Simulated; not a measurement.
# Ge7H (hydrogen-terminated (111) film, 14 layers): band gap by G0W0 on PBEsol, part 3 of 3

Wanted: the fundamental gap of Ge7H (hydrogen-terminated (111) film, 14 layers) with a many-body correction, and what it costs.

PBEsol, then G0W0 on it, plane waves, PAW. Known limits of the many-body steps: not at the basis limit; coarse mesh for a sheet; no spin-orbit coupling.

So far. Step 3 (The PBEsol band structure): The gap is direct, at Γ. Step 4 (G0W0 on the 6×6×1 mesh): The gap on the mesh goes from 0.23 eV to 0.72 eV, a correction of +0.49 eV. Between the two edge states, bare exchange in place of the xc potential would open the gap by 4.64 eV, and correlation takes back 4.15 eV.

### Step 5. What spin-orbit coupling does to the gap

The many-body steps leave out spin-orbit coupling, so its effect is taken from a two-component run, with twice the bands.

This step: DFT, PBEsol with spin-orbit coupling, plane waves, PAW; PAW set soft_1.

Contents of input.yaml:

```yaml
crystal:
  lattice:
    - [4.000810168, 0.0, 0.0]
    - [-2.000405084, 3.4648032412, 0.0]
    - [0.0, 0.0, 70.1]
  atoms:
    - { symbol: Ge, position: [0.3333333333, 0.6666666667, 0.3548034974] }
    - { symbol: Ge, position: [0.0, 0.0, 0.3659580372] }
    - { symbol: Ge, position: [0.0, 0.0, 0.4008319631] }
    - { symbol: Ge, position: [0.6666666667, 0.3333333333, 0.4125004126] }
    - { symbol: Ge, position: [0.6666666667, 0.3333333333, 0.4474867353] }
    - { symbol: Ge, position: [0.3333333333, 0.6666666667, 0.4591571003] }
    - { symbol: Ge, position: [0.3333333333, 0.6666666667, 0.4941634775] }
    - { symbol: Ge, position: [0.0, 0.0, 0.5058365225] }
    - { symbol: Ge, position: [0.0, 0.0, 0.5408428997] }
    - { symbol: Ge, position: [0.6666666667, 0.3333333333, 0.5525132647] }
    - { symbol: Ge, position: [0.6666666667, 0.3333333333, 0.5874995874] }
    - { symbol: Ge, position: [0.3333333333, 0.6666666667, 0.5991680369] }
    - { symbol: Ge, position: [0.3333333333, 0.6666666667, 0.6340419628] }
    - { symbol: Ge, position: [0.0, 0.0, 0.6451965026] }
    - { symbol: H, position: [0.3333333333, 0.6666666667, 0.3326506623] }
    - { symbol: H, position: [0.0, 0.0, 0.6673493377] }
  periodic: [true, true, false]
kpoints:
  mp_grid: { grid: [6, 6, 1] }
  band_path:
    path: [[0.0, 0.0, 0.0], [0.5, 0.0, 0.0], [0.3333333333, 0.3333333333, 0.0]]
    npoints: 1
hamiltonian:
  xc: pbesol
  pseudopotentials: { kind: paw_fr, paw: { folder: soft_1 }, xc_functional: pbe }
scf:
  occupations: { method: fermi_dirac, width: 0.02 }
  n_extra_bands: 18
magnetization:
  noncollinear: true
  spin_orbit: true
output:
  eigenvalues: true
  forces: true
  stress: true
```

On the command line:

```sh
$ dft run input.yaml --threads 3 --pin off --max-ram 92160MiB --backend cuda --events-out ev --progress --plain --runs-dir out --devices 1 --max-vram 13GiB
```

Numbers of over 12 decimals in the logs are rounded to 6 here.

The log of the run:

```text
[...]
GPUs: using 1 of 1 available (devices: 1).
[...]
non-collinear run that drives no moment, with spin-orbit: no starting moment large enough to seed its density (crystal.atoms[].spin), no starting occupations that ask for one, no magnetisation constraint and no magnetic field, so the semilocal B_xc is pinned to zero
[...]
GPU FFT provider: cuFFT
GPU libraries: cuBLAS 13.8.2, cuFFT 12.4.0, cuSOLVER 12.3.4
Crystal: 16 atoms, lattice volume = 971.728 Å³
Basis set: ecut = 420 eV, 19147 PW (Γ), exchange–correlation on 54×54×960 points (8 copies of the dense FFT grid, shifted against one another)
Bands: 216, of which v1, the nominal top of the filled ones, is band 198 counted from 1 (197 counted from 0)
Symmetry: 12 space group operations + 12 with time reversal
[...]
k-points: 7 of 36
Projection manifold: j_resolved (fully-relativistic pseudo-atomic orbitals)
[...]
GPU buffer pool allocated for 349920 grid points (all kernels)
[...]
SCF iter   1: F=—  HF=-59581.868274 eV  |F-HF|=—  |Δ(HF+E_count)|=         —  Δρ=2.37e-2  dr2=4.46e0  dr2_m=0.00e0 (ungated)  ethr=2.28e-3  |M|=0.00e0 ∫|m|=0.00e0 μB  |m|>n=0.0e0 m-floor=0.0e0 τ_xc=0.0e0  β_m=0.30  ⟨swp⟩=1.7  Hψ=5078  notcnv=0
[...]
spin=Noncollinear: Resta preconditioning applied to the charge; magnetization (m_x, m_y, m_z) channels mix plain (no charge-response kernel on spin).
[...]
site 15: m = (+0.0000, +0.0000, +0.0000) μB, |m| = 0.0000 μB  (R = 0.64 Å)
Free energy (F): -59580.924553 eV
[...]
Internal energy: -59580.924207 eV  (E = F + TS)
E sigma→0 (E₀):  -59580.924380 eV
Entropy (-TS):   -0.000345 eV (-0.022 meV/atom)
Fermi energy:    -4.064777 eV
[...]
--- Forces (eV/Å), atoms counted from 1 ---
  atom   1  Ge    -0.00000000     0.00000000     0.00221997
  atom   2  Ge    -0.00000000    -0.00000000     0.00400851
  atom   3  Ge     0.00000000     0.00000000    -0.00187170
  atom   4  Ge     0.00000000    -0.00000000    -0.00072099
  atom   5  Ge    -0.00000000     0.00000000     0.00176479
  atom   6  Ge     0.00000000    -0.00000000    -0.00460112
  atom   7  Ge     0.00000000     0.00000000     0.00463603
  atom   8  Ge     0.00000000    -0.00000000    -0.00463603
[...]
atom  13  Ge     0.00000000     0.00000000    -0.00400851
  atom  14  Ge     0.00000000    -0.00000000    -0.00221997
  atom  15  H      0.00000000    -0.00000000    -0.00278965
  atom  16  H     -0.00000000     0.00000000     0.00278965
  max |Σ_I F_I| component: 1.16e-17 eV/Å
--- 2D stress c σ (N/m, compression-positive) ---
        1.164790       0.000000       0.000000
        0.000000       1.164790       0.000000
        0.000000       0.000000       0.000000
  P = ½ c Tr σ = 1.1648 N/m
--- Band table (eV; the first three rows and the last of 7) ---
  k-point 0: bands = [... 194 lower, -4.3072, -4.3072, -4.1307, -4.1307, -3.9986, -3.9986, -3.9084, -3.9084, ... 14 higher]
  k-point 1: bands = [... 194 lower, -4.8637, -4.8637, -4.6539, -4.6539, -2.9735, -2.9735, -2.5810, -2.5810, ... 14 higher]
  k-point 2: bands = [... 194 lower, -5.5659, -5.5659, -5.3437, -5.3437, -3.4974, -3.4974, -3.4188, -3.4188, ... 14 higher]
  k-point 6: bands = [... 194 lower, -6.6070, -6.6070, -6.6010, -6.6010, -2.5465, -2.5465, -2.5126, -2.5126, ... 14 higher]
[key lines of the parts left out:]
SCF converged after 9 iterations
Magnetization: |M| = 0.0000 μB,  M = (+0.0000, +0.0000, +0.0000) μB
```

Wall time 19 s (1 × NVIDIA H100 80GB HBM3 (shared by 6 runs) with 3 threads of AMD EPYC 7R13 (Zen 3), shared host); peak memory 1.6 GiB.

Numbers from this step:

- gap: 0.1320 eV
- valence top at: Γ
- conduction bottom at: Γ
- least direct gap: 0.1320 eV
- cell height: 70.1 Å
- thickness between outer atoms: 23.46 Å
- ionisation potential (top face): 4.130 eV
- electron affinity (top face): 3.998 eV

The gap stands −0.10 eV against PBEsol.

With spin-orbit coupling the PBEsol gap goes from 0.229 eV to 0.132 eV, a change of −0.096 eV, read at the same corners and edge points and on the mesh. Added to the G0W0 gap, 0.720 eV, it gives 0.623 eV.

### Step 6. Outcome

```json
{"PBEsol gap": "0.23 eV, direct", "G0W0 gap on the mesh": "0.72 eV, from k = Γ to k = Γ", "with the spin-orbit change": "0.62 eV", "GW settings": "6×6×1 mesh, 1433 empty bands, screening to 75 eV, PAW set soft_1 files", "known limits": "not at the basis limit; coarse mesh for a sheet"}
```

In words: The correction moves the gap on the mesh from 0.23 eV to 0.72 eV (+0.49 eV): the valence edge shifts by −0.17 eV and the conduction edge by +0.32 eV on the run's own scale; in a sheet such absolute shifts are far from their band limit. Z is 0.71 and 0.72 at the edges, as usual for well-defined quasiparticles. The GW step took 2.3 min, about 11 times the 13 s of the PBEsol step. Bands and cutoff are finite, so the gap is not at the basis limit. The miss can reach some tenths of an eV and take either sign; the mesh is an error of its own. In a film the band edges may be surface states, so its gap need not approach the bulk's. At these cutoffs the gaps of films stand short of the band limit, often by tenths of an eV, while the trend with thickness is less touched. The mesh in the plane is coarse for a sheet; gap and any exciton binding can still move on denser ones.

[Paths, hosts, dates, memory and timing lines, banners, echoed tables and standing remarks are left out of the program output.]

[Logs are printed without paths, hosts, clocks, repeated set-up lines and the standing remarks that a program may print on its own settings, such as how far it seeks lower states.]

[Runs of the session that timed out or met a known fault of the program may be left out.]

[Cells called generated may have been cut or substituted from an entry of the Crystallography Open Database or the Materials Project.]

[Hosts, paths, dates, database ids (printed as entryN), source tags and the programs' standing remarks are cut or masked in the printed files.]
